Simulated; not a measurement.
# Quasiparticle gap of Ga2S3 (alpha (ferroelectric) quintuple layer), part 2 of 2

How far does one-shot GW move the HSE06 gap of Ga2S3 (alpha (ferroelectric) quintuple layer)?

HSE06, then G0W0 on it, plane waves, PAW. Known limits of the many-body steps: finite bands, screening cutoff and k mesh; no spin-orbit coupling in G0W0; d shells not analysed; screening cutoff under 40 eV.

So far. Step 2 (HSE06 levels on the mesh and at listed points): Over mesh and listed points the gap is 2.599 eV, from k = (0.150, 0.000, 0.000) to k = Γ. The least direct gap found is 2.823 eV, at k = Γ. The program's warnings for this run: metallic iterate.

In doubt: masses and optical values from hybrid runs of this build are listed as unsure (step 3), which bears on the screening that GW takes from such a start.

**3. One-shot GW**

G0W0 replaces the xc potential by a self-energy built once from the orbitals of the start. Levels are corrected in the window of bands that the input names, at points of the mesh.

This step: G0W0 on HSE06, plane waves, PAW; PAW set soft_1.

File input.yaml:

```yaml
crystal:
  lattice:
    - [3.6458057, 0.0, 0.0]
    - [-1.82290285, 3.1573603534, 0.0]
    - [0.0, 0.0, 35.1]
  atoms:
    - { symbol: S, position: [0.0, 0.0, 0.5847783428] }
    - { symbol: Ga, position: [0.3333333333, 0.6666666667, 0.5548184617] }
    - { symbol: S, position: [0.3333333333, 0.6666666667, 0.4916661319] }
    - { symbol: Ga, position: [0.6666666667, 0.3333333333, 0.4476090537] }
    - { symbol: S, position: [0.0, 0.0, 0.4152216572] }
  periodic: [true, true, false]
kpoints:
  mp_grid: { grid: [6, 6, 1] }
hamiltonian:
  xc: hse06
  pseudopotentials: { kind: paw, paw: { folder: soft_1 } }
scf:
  occupations: { method: fixed }
gw:
  n_empty_bands: 223
  ecut_chi: 39.0
  qp_bands: [v2, c2]
  qp_kpoints: band_edges
  screening: { model: contour_deformation }
```

Command:

```bash
$ dft run input.yaml --threads 4 --pin off --max-ram 17510MiB --backend cpu --events-out ev --progress --plain --runs-dir out
```

Numbers of over 12 decimals in the logs are rounded to 6 here.

Log:

```text
[...]
Crystal: 5 atoms, lattice volume = 404.040 Å³
Basis set: ecut = 420 eV, 7797 PW (Γ)
Bands: 27, of which v1, the nominal top of the filled ones, is band 22 counted from 1 (21 counted from 0)
Symmetry: 6 space group operations
[...]
k-points: 7 of 36 (time reversal used)
[...]
SCF iter  12: F=-10275.240811 eV  HF=-10275.240821 eV  |F-HF|=1.01e-5  |Δ(HF+E_count)|=   6.77e-5  Δρ=5.29e-5  dr2=1.49e-5  ethr=1.35e-6  ⟨swp⟩=3.4  Hψ=446  notcnv=0
SCF 1 stopped early in 12 iterations: F = -10275.240811 eV  dr2 = 1.49e-5
[...]
Frozen-core exchange: fock
SCF iter   1: F=—  HF=-10277.990686 eV  |F-HF|=—  |Δ(HF+E_count)|=         —  Δρ=6.76e-3  dr2=8.78e-2  ethr=3.38e-7  ⟨swp⟩=13.3  Hψ=1550  notcnv=0
[...]
SCF iter   6: F=-10277.979107 eV  HF=-10277.979108 eV  |F-HF|=8.98e-7  |Δ(HF+E_count)|=   2.39e-5  Δρ=2.84e-5  dr2=7.65e-6  ethr=2.37e-7  ⟨swp⟩=3.1  Hψ=505  notcnv=0
SCF 2 stopped early in 6 iterations: F = -10277.979107 eV  dr2 = 7.65e-6
hybrid outer 1: dexx = +2.335e-2 eV, tail = 9.19e-5 eV
[...]
Frozen-core exchange: fock
SCF iter   1: F=—  HF=-10277.978491 eV  |F-HF|=—  |Δ(HF+E_count)|=         —  Δρ=2.13e-5  dr2=3.22e-6  ethr=1.04e-6  ⟨swp⟩=4.0  Hψ=462  notcnv=0
[...]
SCF iter   4: F=-10277.978495 eV  HF=-10277.978495 eV  |F-HF|=5.33e-8  |Δ(HF+E_count)|=   7.09e-8  Δρ=3.54e-6  dr2=4.37e-8  ethr=7.95e-10  ⟨swp⟩=3.3  Hψ=544  notcnv=0
SCF 3 converged in 4 iterations: F = -10277.978495 eV  dr2 = 4.37e-8
[...]
NSCF: frozen V_eff on 7 k-points
Exchange-term sweep: 0 of 7 (spin, k) points
Exchange-term sweep: 1 of 7 (spin, k) points
Exchange-term sweep: 2 of 7 (spin, k) points
Exchange-term sweep: 3 of 7 (spin, k) points
Exchange-term sweep: 4 of 7 (spin, k) points
Exchange-term sweep: 5 of 7 (spin, k) points
Exchange-term sweep: 6 of 7 (spin, k) points
Exchange-term sweep: 7 of 7 (spin, k) points
G₀W₀ screening: q 1/7
[... further progress lines ...]
[...]
Free energy (F): -10277.978494 eV
Frozen-core exchange: fock
[...]
Internal energy: -10277.978494 eV  (E = F + TS)
E sigma→0 (E₀):  -10277.978494 eV
Fermi energy:    -6.760363 eV
[...]
--- Band table (eV; the first three rows and the last of 7) ---
  k-point 0: bands = [... 18 lower, -7.0930, -7.0930, -6.9838, -6.9838, -4.1607, -2.7507]
  k-point 1: bands = [... 18 lower, -7.9687, -7.8582, -7.5271, -6.7604, -3.2019, -2.2863]
  k-point 2: bands = [... 18 lower, -8.8118, -8.6538, -7.6321, -6.9219, -3.6936, -3.0587]
  k-point 6: bands = [... 18 lower, -9.6389, -9.3729, -8.7005, -7.1480, -3.2565, -2.3958]
  the weakly bound empty levels are not read free of the cell's end (exact_exchange)
  guard bands above this table: 3 of the run's 27 bands. The solve was not asked for them (output.publish_guard_bands: true or output.eigenvalues: true publishes all)
--- G₀W₀: contour deformation, 6 samples at zero and on the imaginary axis and 2 off it, 36 q-points, 223 empty bands' worth ---
  eigenvalues of the whole cell's RPA ε∞ on this k-mesh (on a slab, of 1 + 4πα/V) = 1.1987, 2.1887, 2.1887; static W/v taken at q = 0 is 0.608360
  bands read: the sum over 245 bands ends inside a degenerate multiplet in 1 slot, whose members it reads at an even weight; the widest, k=0: bands 245 to 246 (counted from 1) at 1/2 each
  gw.qp_kpoints: band_edges: 6 of 7 stored k-points solved, in 1 pass; an edge of the gap read off the rows below is read off those points alone
    valence top: of the k-points left out ik 4 came nearest to being solved in a further pass, in band 22 (counted from 1, as in the quasiparticle table): it holds the edge there only if its correction is more favourable than any solved in that band by at least 0.554 eV; those differ by 0.083 eV
    conduction bottom: of the k-points left out ik 4 came nearest to being solved in a further pass, in band 23 (counted from 1, as in the quasiparticle table): it holds the edge there only if its correction is more favourable than any solved in that band by at least 1.261 eV; those differ by 0.203 eV
    ik  band        ε_KS         Σx   Σc(E_QP)       V_xc       Z   E_QP_lin       E_QP  E_QP is
     0    21     -6.9838   -18.8218     2.1115   -16.7213  0.7846    -6.9728    -6.9728  root
     0    22     -6.9838   -18.8218     2.1115   -16.7213  0.7846    -6.9728    -6.9728  root
     0    23     -4.1607    -9.7226    -2.9841   -13.6101  0.8180    -3.2482    -3.2573  root
     0    24     -2.7507    -9.8609    -3.1544   -13.9349  0.8148    -1.8206    -1.8311  root
     1    21     -7.5271   -17.8028     2.3068   -15.4465  0.7768    -7.5766    -7.5765  root
     1    22     -6.7604   -18.6550     2.1099   -16.5802  0.7873    -6.7253    -6.7253  root
     1    23     -3.2019   -10.0556    -3.1042   -14.1683  0.8087    -2.1800    -2.1933  root
     1    24     -2.2863    -9.2981    -3.2348   -13.4682  0.8067    -1.3383    -1.3509  root
     2    21     -7.6321   -17.7793     2.3517   -15.3717  0.7706    -7.6881    -7.6881  root
     2    22     -6.9219   -18.5856     2.1445   -16.4472  0.7859    -6.9158    -6.9158  root
     2    23     -3.6936    -8.7958    -2.9813   -12.6718  0.8147    -2.7894    -2.7988  root
     2    24     -3.0587    -9.0154    -3.1613   -13.1061  0.8105    -2.1182    -2.1293  root
     3    21     -7.5984   -17.7499     2.3690   -15.3230  0.7687    -7.6563    -7.6563  root
     3    22     -7.0381   -18.5623     2.1705   -16.3840  0.7848    -7.0459    -7.0459  root
     3    23     -4.0131    -8.9362    -2.8821   -12.6779  0.8154    -3.1453    -3.1535  root
     3    24     -3.5930    -8.9560    -3.0459   -12.9334  0.8145    -2.6511    -2.6616  root
     5    21     -8.0372   -18.0368     2.2646   -15.7210  0.7749    -8.0885    -8.0884  root
     5    22     -7.2380   -17.8978     2.2881   -15.5622  0.7766    -7.2854    -7.2854  root
     5    23     -3.2263    -9.2991    -2.9522   -13.1586  0.8089    -2.3089    -2.3190  root
     5    24     -2.6812    -9.5658    -3.1768   -13.7643  0.8052    -1.6444    -1.6596  root
     6    21     -8.7005   -18.1166     2.2825   -15.7753  0.7729    -8.7593    -8.7592  root
     6    22     -7.1480   -17.9421     2.3177   -15.5841  0.7754    -7.1884    -7.1884  root
     6    23     -3.2565    -8.2974    -3.0155   -12.1182  0.8119    -2.4433    -2.4511  root
     6    24     -2.3958    -9.7269    -3.2613   -14.0442  0.8027    -1.3227    -1.3399  root
```

Run time: 5.5 min. Hardware: 4 threads of Arm Neoverse V2, shared host; peak memory 5.6 GiB.

This step gave:

- bands summed: 245
- plane waves in the screening matrix: 197
- q-points in the mesh: 36
- G0W0 gap over the corrected points: 3.468 eV
- k of the valence top: 0, 0.1667, 0
- k of the conduction bottom: 0, 0, 0
- starting gap on the mesh: 2.600 eV
- Z at the valence top: 0.7873
- Z at the conduction bottom: 0.8180
- least direct G0W0 gap over the corrected points: 3.715 eV

Over 6 of 7 irreducible mesh points the G0W0 gap is 3.468 eV, from k = (0.000, 0.167, 0.000) to k = Γ. The HSE06 gap of this run on the mesh is 2.600 eV. The two states that bound the G0W0 gap lie that far apart at the start, so the correction of the gap is 3.468 − 2.600 = +0.868 eV. The program's warnings for this run: metallic iterate.

Labels follow the order of the start: v1 is the top filled band, c1 the lowest empty one; levels that stay degenerate share a row, the window can cut a multiplet, doubted levels are not marked in this list, bands outside the window were not corrected, and the list may be a part of the corrected levels. Levels before and after the correction, in eV, zero at the valence-band top of each column:

```tsv
	conduction bottom	valence top
HSE06	2.60	0.00
G0W0	3.47	0.00
```

```tsv
	level	occupation	energy (eV)
HSE06	Γ v2-v1	2	-0.223
HSE06	Γ c1	0	2.600
HSE06	Γ c2	0	4.010
HSE06	(0 0.167 0) v2	2	-0.767
HSE06	(0 0.167 0) v1	2	0.000
HSE06	(0 0.167 0) c1	0	3.559
HSE06	(0 0.167 0) c2	0	4.474
G0W0	Γ v2-v1	2	-0.247
G0W0	Γ c1	0	3.468
G0W0	Γ c2	0	4.894
G0W0	(0 0.167 0) v2	2	-0.851
G0W0	(0 0.167 0) v1	2	0.000
G0W0	(0 0.167 0) c1	0	4.532
G0W0	(0 0.167 0) c2	0	5.374
```

The parts of the quasiparticle energy for the two states that bound the G0W0 gap, in eV on the run's own scale (QP = start + Σx + Σc − Vxc, with Σc at the quasiparticle energy):

```tsv
edge	k	band	start	Σx	Σc	Vxc	Z	QP
valence top	(0.000, 0.167, 0.000)	22	−6.760	−18.655	2.110	−16.580	0.787	−6.725
conduction bottom	Γ	23	−4.161	−9.723	−2.984	−13.610	0.818	−3.257
```

For a hybrid start, Vxc holds its share of exact exchange.

**4. The runs together**

Each gap is the least one over the points named; times are wall times on shared hosts, not benchmarks. A G0W0 time includes the run's own self-consistent start. Runs with listed points see these and the mesh alone, so an edge that moves elsewhere is missed.

```tsv
level	mesh	files, cutoff	bands summed, screening	points	gap (eV)	valence top	conduction bottom	least direct gap (eV)	time
HSE06	6×6×1	soft_1 PAW, 420 eV	-	mesh and listed points	2.599	(0.150, 0.000, 0.000)	Γ	2.823	1.8 min
G0W0@HSE06	6×6×1	soft_1 PAW, 420 eV	245, 39 eV	6 of 7 irreducible mesh points	3.468	(0.000, 0.167, 0.000)	Γ	3.715	5.5 min
```

**5. Results**

```
HSE06 gap over mesh and listed points              : 2.599 eV, from k = (0.150, 0.000, 0.000) to k = Γ
G0W0@HSE06 gap over 6 of 7 irreducible mesh points : 3.468 eV, from k = (0.000, 0.167, 0.000) to k = Γ
GW settings                                        : 6×6×1 mesh, 223 empty bands, screening to 39 eV, PAW set soft_1 files
known limits                                       : finite bands, screening cutoff and k mesh; no spin-orbit coupling in G0W0; d shells not analysed; screening cutoff under 40 eV
```

What this shows: Over 6 of 7 irreducible mesh points the G0W0 gap is 3.468 eV, from k = (0.000, 0.167, 0.000) to k = Γ. The HSE06 gap of this run on the mesh is 2.600 eV. The two states that bound the G0W0 gap lie that far apart at the start, so the correction of the gap is 3.468 − 2.600 = +0.868 eV. The valence state moves by −6.725 − (−6.760) = +0.035 eV and the conduction state by −3.257 − (−4.161) = +0.904 eV, on the run's own scale; how far single levels stand from their limit in bands is not shown. Over mesh and listed points, HSE06 puts the valence top at k = (0.150, 0.000, 0.000), which is no corrected point. The start's gap on the mesh of the G0W0 run, 2.600 eV, is no wider than the 2.599 eV found there, so it is not shown that this mesh misses an edge. Levels at other points were not corrected, so a lower G0W0 gap elsewhere in the zone is not ruled out. No second run with other bands and screening cutoff is shown, so the distance to the basis limit is not known. On another start, G0W0@PBE runs of this series (6×6×1 mesh, soft_1 PAW; not shown as steps) give 3.043 eV with 101 bands and 19.5 eV, 2.977 eV with 245 bands and 39 eV, 3.015 eV with 502 bands and 65 eV and 3.030 eV with 905 bands and 97.5 eV. G0W0 on other starts in this series, not shown as steps and not all at these settings: 2.977 eV on PBE (6×6×1, soft_1 PAW, 245 bands, 39 eV). Two runs of this series at another level, not shown as steps, test spin-orbit coupling. PBE+SOC against PBE: 1.646 − 1.646 = +0.000 eV. The runs also differ in mesh (6×6×1 and 9×9×1), so how much of this comes from spin-orbit coupling alone is not known. What spin-orbit coupling does to the G0W0 levels was not computed, so no sum with the G0W0 gap is formed. For the G0W0 step: the program's warnings for this run: metallic iterate. The G0W0 runs are scalar-relativistic. One-shot GW is known to converge slowly in bands for compounds with shallow d shells. The cell holds Ga; the filling of the d shell and its place against the gap were not analysed here. No pair of G0W0 runs that differ in the mesh alone is shown (6×6×1 is a supercell whose nearest images lie 22 Å apart), so the error from the mesh is not known here. G0W0 is shown with one set of atomic data (soft_1 PAW), so the error from the files is not known here. A screening cutoff under 40 eV is crude: G0W0@HSE06 with 245 bands at 39 eV.

[Paths, hosts, dates, memory and timing lines, banners, echoed tables and standing remarks are left out of the program output.]

[Logs are printed without paths, hosts, clocks, repeated set-up lines and the standing remarks that a program may print on its own settings, such as how far it seeks lower states.]

[Runs of the session that timed out or met a known fault of the program may be left out.]

[Cells called generated may have been cut or substituted from an entry of the Crystallography Open Database or the Materials Project.]

[Hosts, paths, dates, database ids (printed as entryN), source tags and the programs' standing remarks are cut or masked in the printed files.]
